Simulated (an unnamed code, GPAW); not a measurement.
# Si/Mo(110): simulated STM images

Wanted: filled- and empty-state images of Si/Mo(110), with its work function.

Program: GPAW 26.7.0 and the unnamed code. Level of theory: unnamed-code plane waves; slab in vacuum with a dipole correction, relaxation; PAW set soft_1, in the first sound run; inputs show where later runs differ. Results are calculated unless marked as measured.

Most raw output is cut from this account.

## 1. The starting structure

The cell holds 17 atoms: 16 Mo and 1 Si. Its edges and angles: a = 5.456 Å, b = 5.456 Å, c = 24.976 Å, α = 90.0°, β = 90.0°, γ = 70.5°. Vacuum lies along c.

## 2. Relaxing the atoms

The atoms are relaxed first, since the surface dipole, and with it the work function, follows the positions of the outer layers. The lowest 8 atoms are held at bulk positions and keep their forces.

input.yaml

```yaml
crystal:
  lattice:
    - [4.4547727215, -3.15, 0.0]
    - [4.4547727215, 3.15, 0.0]
    - [0.0, 0.0, 24.9759945711]
  atoms:
    - { symbol: Mo, position: [0.0, 0.0, 0.3203075648] }
    - { symbol: Mo, position: [0.25, 0.25, 0.4094886525] }
    - { symbol: Mo, position: [0.0, 0.0, 0.4986697401] }
    - { symbol: Mo, position: [0.25, 0.25, 0.5878508277] }
    - { symbol: Mo, position: [0.0, 0.5, 0.3203075648] }
    - { symbol: Mo, position: [0.25, 0.75, 0.4094886525] }
    - { symbol: Mo, position: [0.0, 0.5, 0.4986697401] }
    - { symbol: Mo, position: [0.25, 0.75, 0.5878508277] }
    - { symbol: Mo, position: [0.5, 0.0, 0.3203075648] }
    - { symbol: Mo, position: [0.75, 0.25, 0.4094886525] }
    - { symbol: Mo, position: [0.5, 0.0, 0.4986697401] }
    - { symbol: Mo, position: [0.75, 0.25, 0.5878508277] }
    - { symbol: Mo, position: [0.5, 0.5, 0.3203075648] }
    - { symbol: Mo, position: [0.75, 0.75, 0.4094886525] }
    - { symbol: Mo, position: [0.5, 0.5, 0.4986697401] }
    - { symbol: Mo, position: [0.75, 0.75, 0.5878508277] }
    - { symbol: Si, position: [0.0, 0.0, 0.6796924352] }
kpoints:
  mp_grid: { grid: [6, 6, 1] }
hamiltonian:
  xc: pbe
  pseudopotentials: { kind: paw, paw: { folder: soft_1 } }
scf:
  occupations: { method: fermi_dirac, width: 0.1 }
efield:
  axis: 3
  dipole_correction: true
  ramp_width: 0.05
relax:
  f_tol: 0.02
  max_steps: 60
  constraints: [{ sites: [0, 1, 4, 5, 8, 9, 12, 13] }]
output:
  write_potential: true
  write_density: true
  volumetric_format: npy
```

Run with:

```console
dft run input.yaml --threads 4 --pin off --max-ram 8192MiB --backend cpu --events-out ev --progress --plain --runs-dir out
```

It took 2.1 min on 4 threads of Intel Xeon 6975P-C (Granite Rapids), shared host; peak memory 2.4 GiB.

Step by step:

```csv
step,energy less that of the first step (eV),largest force component (eV/Å)
1,0.0000,2.7209
2,-0.5446,2.0847
3,-0.8425,0.6299
4,-0.8947,0.3878
5,-0.9200,0.0516
6,-0.9207,0.0072
```

The run keeps the 4 symmetry operations that it works with, so distortions that break them were not tested.

The atoms that moved most (Å):

```
atom      dx      dy      dz  length
Si17   0.000   0.000  -0.546   0.546
Mo12   0.000   0.064  -0.056   0.085
 Mo8   0.000  -0.064  -0.056   0.085
Mo16   0.040   0.000   0.012   0.042
 Mo4  -0.040   0.000   0.012   0.042
 Mo7   0.000   0.000   0.031   0.031
Mo11   0.000   0.000   0.031   0.031
 Mo3   0.000   0.000   0.017   0.017
```

The relaxed structure:

```
Mo Si
1.0
     4.45477   -3.15000    0.00000
     4.45477    3.15000    0.00000
     0.00000    0.00000   24.97599
Mo Si
16 1
Direct
  0.00000 0.00000 0.32031
  0.25000 0.25000 0.40949
  0.00000 0.00000 0.49937
  0.24548 0.24548 0.58831
  0.00000 0.50000 0.32031
  0.25000 0.75000 0.40949
  0.00000 0.50000 0.49990
  0.26018 0.73982 0.58560
  0.50000 0.00000 0.32031
  0.75000 0.25000 0.40949
  0.50000 0.00000 0.49990
  0.73982 0.26018 0.58560
  0.50000 0.50000 0.32031
  0.75000 0.75000 0.40949
  0.50000 0.50000 0.49848
  0.75452 0.75452 0.58831
  0.00000 0.00000 0.65784
```

This step gave:

```yaml
free_energy: -79923.8495 eV
smearing_term_ts: 0.4225 eV
symmetry_operations: 4
upper_work_function: 4.930 eV
lower_work_function: 4.630 eV
dipole_along_the_normal: -0.04660 e·Å
dipole_field: -0.01203 V/Å
vacuum_level_above: 9.724 eV
vacuum_level_below: 9.424 eV
```

The electrostatic potential energy of an electron (with the applied field's), less the Fermi level, planar mean oscillates, so the rows of the table below give means over windows of 1 Å about each position, cut where the curve ends. Its maxima inside the range that stand out by 2 % of the span (Å: eV): 9.2: -2.20, 11.4: -2.14, 13.6: -2.55. Its minima: 8.0: -22.5, 10.3: -23.0, 12.5: -23.0, 14.7: -22.5.

Electrostatic potential energy of an electron (with the applied field's), less the Fermi level, planar mean against z; means over each step:

z (Å), electrostatic potential energy of an electron (with the applied field's), less the Fermi level, planar mean (eV) and a bar from the least value:
```
        0        4.7 ##############################
        1        4.6 ##############################
        2        4.6 ##############################
        3        4.6 ##############################
        4        4.6 ##############################
        5        4.6 ##############################
        6        3.9 #############################
        7       -3.0 ####################
        8      -19.4 
        9       -5.7 #################
       10      -18.3 #
       11       -8.5 #############
       12      -14.3 ######
       13      -13.2 ########
       14      -10.5 ###########
       15      -16.4 ####
       16       -1.1 #######################
       17        2.1 ###########################
       18        4.6 ##############################
       19        4.9 ##############################
       20        4.9 ##############################
       21        4.9 ##############################
       22        4.9 ##############################
       23        4.9 ##############################
       24        4.9 ##############################
```

Valence density, planar mean against z:

```csv
z (Å),"valence density, planar mean (e/Å³)"
4.0,1.5e-4
4.5,5.0e-4
5.0,0.00164
5.5,0.00544
6.0,0.0174
6.5,0.0538
7.0,0.192
7.5,0.917
8.0,1.61
8.5,0.934
9.0,0.340
9.5,0.540
10.0,1.45
10.5,1.38
11.0,0.482
11.5,0.339
12.0,0.990
12.5,1.61
13.0,0.884
13.5,0.350
14.0,0.638
14.5,1.53
15.0,1.27
15.5,0.367
16.0,0.151
16.5,0.0936
17.0,0.0635
17.5,0.0293
18.0,0.00903
18.5,0.00244
19.0,6.4e-4
19.5,1.7e-4
20.0,4.4e-5
```

The relaxation lowered the energy of the cell by 0.921 eV.

## 3. The slab's potential

With the geometry fixed, the planar mean of the potential gives the vacuum level on each side.

This step: GPAW, PAW setups; slab in vacuum (GPAW 26.7.0).

run.py

```python
import json
import numpy as np
from ase import Atoms
from ase.dft.stm import STM
from gpaw import GPAW, PW

slab = Atoms(
    ['Mo', 'Mo', 'Mo', 'Mo', 'Mo', 'Mo', 'Mo', 'Mo', 'Mo', 'Mo', 'Mo', 'Mo', 'Mo', 'Mo', 'Mo', 'Mo', 'Si'],
    positions=[
        [0.00000, 0.00000, 8.00000],
        [2.22739, 0.00000, 10.22739],
        [-0.00000, -0.00000, 12.47221],
        [2.18711, -0.00000, 14.69371],
        [2.22739, 1.57500, 8.00000],
        [4.45477, 1.57500, 10.22739],
        [2.22739, 1.57500, 12.48551],
        [4.45477, 1.51087, 14.62589],
        [2.22739, -1.57500, 8.00000],
        [4.45477, -1.57500, 10.22739],
        [2.22739, -1.57500, 12.48551],
        [4.45477, -1.51087, 14.62589],
        [4.45477, 0.00000, 8.00000],
        [6.68216, 0.00000, 10.22739],
        [4.45477, 0.00000, 12.45010],
        [6.72244, 0.00000, 14.69371],
        [0.00000, -0.00000, 16.43027]],
    cell=[[4.45477, -3.15, 0.0], [4.45477, 3.15, 0.0], [0.0, 0.0, 24.97599]],
    pbc=[True, True, False])

slab.calc = GPAW(mode=PW(400), xc='PBE', kpts={'size': (6, 6, 1), 'gamma': True},
                 occupations={'name': 'fermi-dirac', 'width': 0.1}, nbands='200%',
                 convergence={'density': 1e-05}, maxiter=200,
                 poissonsolver={'dipolelayer': 'xy'},
                 symmetry={'tolerance': 1e-3}, txt='slab.txt')
result = {}
energy = slab.get_potential_energy()
fermi = slab.calc.get_fermi_level()
v = slab.calc.get_electrostatic_potential().mean((0, 1)) - fermi
n = slab.calc.get_pseudo_density().mean((0, 1))
L = slab.cell[2, 2]
z = np.arange(len(v)) * L / len(v)
low, high = slab.positions[:, 2].min(), slab.positions[:, 2].max()
below, above = np.interp([low - 5.8, high + 5.8], z, v)
slopes = [np.interp(x, z, np.gradient(v, z)) for x in (low - 5.8, high + 5.8)]
eps = np.array([[slab.calc.get_eigenvalues(k, s) for k in range(len(slab.calc.get_ibz_k_points()))]
                for s in range(slab.calc.get_number_of_spins())]) - fermi
top, bottom = eps[eps < 0].max(), eps[eps > 0].min()
dipole = slab.get_dipole_moment()[2]
print(f'energy {energy:.4f} eV, Fermi level {fermi:.4f} eV, dipole {dipole:.5f} e A')
print(f'potential 5.8 A off the faces, from the Fermi level: lower {below:.4f} eV, upper {above:.4f} eV')
print(f'slope of the potential there: lower {slopes[0]:.5f}, upper {slopes[1]:.5f} eV/A')
print(f'nearest levels on the mesh: {top:.4f} and {bottom:.4f} eV')
print('magnetic moment', round(slab.get_magnetic_moment(), 3))
result.update(energy=energy, fermi=fermi, dipole=dipole, below=below, above=above, slopes=slopes, edges=[top, bottom],
              z=z.tolist(), v=v.tolist(), n=n.tolist(), positions=slab.positions.tolist(),
              forces=slab.get_forces(apply_constraint=False).tolist(), moments=slab.get_magnetic_moments().tolist())

# Images need the states of the whole zone, up to time reversal
slab.calc = slab.calc.fixed_density(symmetry={'point_group': False}, txt='states.txt', nbands='260%',
                                    convergence={'bands': 'CBM+0.8'})
stm = STM(slab)
result['stm'] = []
for bias in [-0.5, 0.5]:
    height = high + 3.0
    current = stm.get_averaged_current(bias, height)
    x, y, h = stm.scan(bias, current)
    i, f = divmod(height / L * stm.ldos.shape[2], 1)
    I = abs((1 - f) * stm.ldos[:, :, int(i)] + f * stm.ldos[:, :, int(i) + 1])
    print(f'bias {bias} V: mean current at 3.0 A {current:.4e}, corrugation {np.ptp(h):.4f} A')
    result['stm'].append(dict(bias=bias, current=current, h=(h - high).tolist(), I=I.tolist()))
json.dump(result, open('result.json', 'w'))
```

Run with:

```console
OMP_NUM_THREADS=1 OPENBLAS_NUM_THREADS=1 python run.py
```

This step gave:

* dipole along the normal: -0.04755 e·Å
* levels nearest the Fermi level on the mesh: -0.006851, 0.02113 eV from the Fermi level
* upper work function: 4.931 eV
* lower work function: 4.622 eV
* corrugation -0.5: 1.179 Å
* corrugation 0.5: 1.399 Å

The electrostatic potential energy of an electron (without an applied field's), less the Fermi level, planar mean oscillates, so the rows of the table below give means over windows of 1 Å about each position, cut where the curve ends. Its maxima inside the range that stand out by 2 % of the span (Å: eV): 9.2: -2.14, 11.3: -2.07, 13.5: -2.49, 15.9: -0.825. Its minima: 8.0: -28.1, 10.2: -28.5, 12.5: -28.5, 14.7: -28.0, 16.3: -1.51.

The electrostatic potential energy of an electron (without an applied field's), less the Fermi level, planar mean by z; means over each step:

```csv
z (Å),"electrostatic potential energy of an electron (without an applied field's), less the Fermi level, planar mean (eV)"
0,4.68
1,4.62
2,4.62
3,4.62
4,4.62
5,4.56
6,3.91
7,-2.57
8,-22.3
9,-5.10
10,-20.9
11,-8.28
12,-15.5
13,-14.2
14,-10.7
15,-18.4
16,-1.54
17,1.77
18,4.62
19,4.91
20,4.93
21,4.93
22,4.93
23,4.93
24,4.93
```

The pseudo valence density, planar mean oscillates, so the rows of the table below give means over windows of 2.29 Å about each position, cut where the curve ends. Its maxima inside the range that stand out by 2 % of the span (Å: e/Å³): 7.9: 1.93, 10.2: 1.98, 12.5: 1.99, 14.6: 1.91. Its minima: 9.2: 0.322, 11.4: 0.318, 13.5: 0.338.

The pseudo valence density, planar mean by z; means over each step:

z (Å), pseudo valence density, planar mean (e/Å³) and a bar:
```
     3.44       0.00 
     5.72       0.02 #
     8.02       0.85 #############################
    10.30       0.88 ##############################
    12.59       0.88 ##############################
    14.88       0.85 #############################
    17.18       0.06 ##
    19.46       0.00 
    21.75       0.00
```

Tip height over the top atom over a1 and a2. Sample bias -0.5 V, constant current at the mean current 3.0 Å over the top atom.

Ten even steps from '_' (2.29 Å) to '@' (3.47 Å):
```
@@@@@@@@@@%%%%##**++==--::::::::--==++**####%%%%@@@@@@
@@@@@@@@@@%%%%##****++==--::..::::--==++**##%%%%@@@@@@
@@@@@@@@@@%%%%##****++==--::....::--==++****##%%%%@@@@
@@@@@@@@%%%%%%##****++==--::......::--==++**####%%%%%%
%%%%%%%%%%%%####**++++==--::......::----==++**####%%%%
%%%%%%%%%%####****++==----::........::--====++****####
############****++++==--::....____....::--====++****##
**************++++====--::....______....::----==++++**
++++******++++++====--::....__________....::----====++
====++++++++======--::::....____________....::::----==
----========------::::....________________......::::--
::::----------::::......__________________........::::
::::::::::::::........________________..............::
::::..............________________........::::::::::::
::::::........__________________......::::----------::
----::::......________________....::::------========--
====----::::....____________....::::--======++++++++==
++++====----::....__________....::--====++++++******++
****++++==----::....______....::--====++++************
####****++====--::....____....::--==++++****##########
%%####****++====--::........::----==++****####%%%%%%%%
%%%%%%####**++==----::......::--==++++**####%%%%%%%%%%
@@%%%%%%####**++==--::......::--==++****##%%%%%%@@@@@@
@@@@@@%%%%##****++==--::....::--==++****##%%%%@@@@@@@@
@@@@@@@@%%%%##**++==--::::..::--==++****##%%%%@@@@@@@@
@@@@@@@@%%%%####**++==--::::::::--==++**##%%%%@@@@@@@@
@@@@@@@@@@%%%%##**++==--::::::::--==++**##%%%%@@@@@@@@
```
Columns: a1 from 0 to 0.963; rows upwards: a2 from 0 to 0.963.

Local density of states summed over the bias window over a1 and a2. Sample bias -0.5 V, constant height 3.0 Å over the top atom.

Values in units of 1e-5 arbitrary, 12 rows by 16 columns, each cell a mean:
```
8.9 8.5 7.4 5.7 4.1 2.8 1.8 1.3 1.1 1.2 1.7 2.5 3.7 5.4 7.0 8.3
7.1 7.1 6.5 5.3 4.0 2.8 1.9 1.3 1.0 1.0 1.3 1.8 2.7 3.9 5.1 6.3
4.8 5.0 4.8 4.1 3.3 2.4 1.7 1.2 0.9 0.9 1.0 1.3 1.8 2.5 3.3 4.1
2.9 3.1 3.1 2.8 2.4 1.9 1.4 1.1 0.8 0.7 0.8 0.9 1.2 1.5 2.0 2.5
1.6 1.8 1.8 1.7 1.5 1.3 1.0 0.9 0.7 0.7 0.7 0.8 0.9 1.0 1.2 1.4
1.1 1.2 1.2 1.1 1.0 0.9 0.8 0.7 0.7 0.7 0.8 0.8 0.9 1.0 1.0 1.1
1.2 1.1 1.0 0.9 0.8 0.7 0.7 0.7 0.7 0.8 1.0 1.1 1.3 1.4 1.4 1.3
1.9 1.7 1.3 1.1 0.9 0.8 0.7 0.7 0.8 1.0 1.3 1.7 2.0 2.2 2.3 2.2
3.5 2.9 2.3 1.7 1.2 1.0 0.8 0.8 1.0 1.3 1.8 2.4 3.0 3.6 3.9 3.9
5.6 4.7 3.7 2.6 1.9 1.3 1.0 0.9 1.1 1.4 2.1 3.0 4.1 5.1 5.8 6.0
7.8 6.8 5.5 3.9 2.7 1.8 1.3 1.0 1.1 1.5 2.2 3.3 4.7 6.2 7.4 8.1
9.3 8.4 7.0 5.1 3.6 2.4 1.6 1.2 1.1 1.4 2.1 3.1 4.5 6.4 7.9 9.1
```
Columns: a1 from 0 to 0.963; rows upwards: a2 from 0 to 0.963.

Tip height over the top atom over a1 and a2. Sample bias 0.5 V, constant current at the mean current 3.0 Å over the top atom.

Ten even steps from '_' (2.11 Å) to '@' (3.50 Å):
```
@@@@@@@@@@%%%%####**++==--::::::--==++**##%%%%@@@@@@@@
@@@@@@@@@@%%%%####**++==--::::::--==++****##%%%%@@@@@@
@@@@@@@@@@%%%%####**++==--::::::::--==++**####%%%%@@@@
@@@@@@@@%%%%%%####**++==--::::::::--==++++**####%%%%@@
%%%%%%%%%%%%####****++==--::....::::--==++****####%%%%
%%%%%%%%%%######**++====--::......::::--==++****####%%
##############****++==--::::........::----==++++****##
**########******++====--::............::----==++++****
++**********++++====--::....______......::::--====++++
++++++++++++======--::::..__________......::::----====
==============----::::..______________......::::::----
--------------::::....________________........::::::::
::::::::::::::::....__________________........::::::::
::::::::::........__________________....::::::::::::::
--::::::::........________________....::::------------
==----::::::......______________..::::----============
++====----::::......__________..::::--======++++++++++
++++++====--::::......______....::--====++++**********
******++++==----::............::--====++******########
####****++++==----::........::::--==++****############
%%%%####****++==--::::......::--====++**######%%%%%%%%
%%%%%%####****++==--::::....::--==++****####%%%%%%%%%%
@@@@%%%%####**++++==--::::::::--==++**####%%%%%%@@@@@@
@@@@@@%%%%####**++==--::::::::--==++**####%%%%@@@@@@@@
@@@@@@@@%%%%##****++==--::::::--==++**####%%%%@@@@@@@@
@@@@@@@@@@%%%%##**++==--::::::--==++**####%%%%@@@@@@@@
@@@@@@@@@@%%%%##**++++==--::::--==++++**##%%%%@@@@@@@@
```
Columns: a1 from 0 to 0.963; rows upwards: a2 from 0 to 0.963.

[end of part 1 of 2]

[Logs are printed without paths, hosts, clocks, repeated set-up lines and the standing remarks that a program may print on its own settings, such as how far it seeks lower states.]

[Hosts, paths, dates, database ids (printed as entryN), source tags and the programs' standing remarks are cut or masked in the printed files.]
